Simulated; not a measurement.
Entries from a set of simulations; values are calculated unless marked as measured. Some values are withheld and marked by numbers in brackets.

**KBr (model cell, started as wurtzite): from the cell to its phonons**

It takes space group P6_3/mmc (No. 194, hexagonal). The conventional cell has a = 5.423 Å, b = 5.423 Å, c = 6.323 Å, α = 90.00°, β = 90.00°, γ = 120.00°. Nearest to K lie 5 Br at 3.13 to 3.16 Å. Nearest to Br lie 5 K at 3.13 to 3.16 Å. Farther neighbours and most contacts between anions are not listed.

```yaml
method: DFT LDA, scalar-relativistic, plane waves, PAW
program: unnamed code
settings_of_one_run: cutoff 420 eV, 6×6×4 k-mesh, 2×2×1 q-mesh, fixed occupations
cost: 5 runs, 1.9 min in all on 4 threads of Intel Xeon Platinum 8488C (Sapphire Rapids), shared host (the runs of this entry)
notes: The structure was built from a prototype and need not be the compound’s stable phase. The program’s warnings: phonon interpolation lacks quadrupole term. The q mesh is too sparse to interpolate, so only the solved wavevectors are given. The relaxed cell left the space group of the starting entry, even within 0.1 Å, so it may not be the phase that the entry, or a measurement on it, describes. The program warns that the interpolation holds no quadrupole term, so branches close to Γ can be off in this crystal. The starting cell was built on a prototype and not taken from a measurement, so the phase need not exist. These are harmonic frequencies at zero temperature: anharmonic shifts, linewidths and thermal expansion are left out.
space_group_after_relaxation_within_0p01_a: P6_3/mmc
volume_per_atom: 40.3 Å³
gap_on_the_k_mesh: 3.99 eV
highest_optical_mode_at_the_zone_centre_no_lo_to_term: [1]
top_of_the_zone_centre_spectrum_with_the_field: 176 cm⁻¹
lowest_optical_zone_centre_mode: 40.8 cm⁻¹
mean_high_frequency_dielectric_constant: 2.34
mean_static_dielectric_constant: 3.73
largest_born_charge_third_of_the_trace: 1.04 e
lowest_mode_on_the_q_mesh_acoustic_modes_at_gamma_apart: 9.1 cm⁻¹
imaginary_modes_on_the_2x2x1_q_mesh: none
```

Fill in the bracketed values.

[1] highest optical mode at the zone centre (no LO-TO term) (KBr (model cell, started as wurtzite)): 147 cm⁻¹. Without the field, the optical modes at Γ span 41 to 147 cm⁻¹.

[Logs are printed without paths, hosts, clocks, repeated set-up lines and the standing remarks that a program may print on its own settings, such as how far it seeks lower states.]

[Hosts, paths, dates, database ids (printed as entryN), source tags and the programs' standing remarks are cut or masked in the printed files.]
